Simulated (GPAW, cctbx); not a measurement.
## By hand: from a DFT structure factor to an extinction distance in lonsdaleite Si

lonsdaleite Si, P6_3/mmc (no. 194), a = 3.8571 Å, b = 3.8571 Å, c = 6.3686 Å, α = 90.00°, β = 90.00°, γ = 120.00°.

```csv
atom,mult.,x,y,z
Si1,4,1/3,2/3,0.0629
```

The start was typed in with rough parameters and relaxed.

A DFT run (GPAW, PBE, 450 eV, 6×6×3 k-points (along the axes of the calculation cell), Fermi–Dirac width 0.05 eV) gives the static X-ray structure factor of 100 as 21.972 e for the conventional cell; superposed free atoms give 21.612 e. **Problem.** Find the Fourier component V of the crystal potential and the two-beam extinction distance at 300 kV in both cases, then the holographic phase shift per nanometre.

## Step 1: Geometry

The cell volume is Ω = 82.05 Å³ and d(100) = 3.3403 Å, so g = 1/d = 0.2994 Å⁻¹.

## Step 2: The nuclei

Electrons feel nuclei as well as electrons, so the nuclear charges are summed with the same phases.

Phase sums Σ exp(2πi h·x), turned so that the total is real and positive: Si +2.000. Then F_Z = 14 × (+2.000) = 28.00 e. The electron term has the same sign for this reflection.

## Step 3: Mott–Bethe

Poisson's equation, term by term, gives V = (e/4πε₀)(F_Z − F)/(πΩg²), with e/4πε₀ = 14.3996 V Å.

The prefactor is 14.3996 × 3.3403²/(π × 82.05) = 0.62327 V per electron. Free atoms: (28.00 − 21.612) × 0.62327 = 3.981 V. Crystal: (28.00 − 21.972) × 0.62327 = 3.757 V. F changes by +1.67 % and V by -5.6 %: the same 0.36 e is measured against F_Z − F = 6.4 e in place of F = 21.6 e.

## Step 4: Extinction distance

In the two-beam case ξ = 1/(λU) with U = 2γm₀eV/h², that is ξ = 150.41 V Å²/(γλV).

At 300 kV, λ = 0.01969 Å and γ = 1.5871. Free atoms: ξ = 1209 Å. Crystal: ξ = 1281 Å. The thickness fringes go as sin²(πt/ξ), so the two patterns slip by a quarter of a period when t|1/ξ₁ − 1/ξ₀| = 1/4, at t ≈ 536 nm. Thermal motion, absorption and many-beam coupling, left out here, change a real pattern.

## Step 5: Phase shift

A slab run (normal [001], unrelaxed) gives a mean inner potential of 11.92 V; free atoms give 13.48 V. The phase shift is φ = C_E V₀ t, with C_E = (2π/λE)(E + m₀c²)/(E + 2m₀c²).

C_E = 6.526 × 10⁻³ rad/(V nm). The shift is 0.0778 rad/nm in the crystal and 0.0880 rad/nm for free atoms. A sample 50 nm thick gives φ = 3.89 rad; read with the free-atom value it would seem 44.2 nm thick.

## Step 6: Answer

V(100) is 3.76 V against 3.98 V, and ξ is 1281 against 1209 Å. The phase shift is 0.078 rad/nm, and free atoms would misjudge a thickness by -12 %. Limits: static atoms, two beams.

Measured cost of this study's runs, whether or not they are used above (Si), on shared hosts:

| program | run | level | atoms | k-mesh | cutoff | hardware | wall time |
| --- | --- | --- | --- | --- | --- | --- | --- |
| GPAW | relaxation | PBE | 4 | 6×6×3 | 570 eV | 4 MPI ranks of Arm Neoverse V2 | 12 s |
| GPAW | SCF and density | PBE | 4 | 6×6×3 | 450 eV | 4 MPI ranks of Arm Neoverse V2 | 3.5 s |
| cctbx | structure factors | – | – | – | – | 1 thread of Arm Neoverse V2 | 0.17 s |
| GPAW | slab of the crystal | PBE | – | 4×3×1 | 450 eV | 4 MPI ranks of Arm Neoverse V2 | 27 s |

Each time is that of one step. Some steps read the files of earlier runs, which need not all be listed here.

[Outputs are excerpts: Python notices, other lines and further rows are left out; steps that failed or that the build refused (PBEsol, TPSS) are not shown.]

[Logs are printed without paths, hosts, clocks, repeated set-up lines and the standing remarks that a program may print on its own settings, such as how far it seeks lower states.]
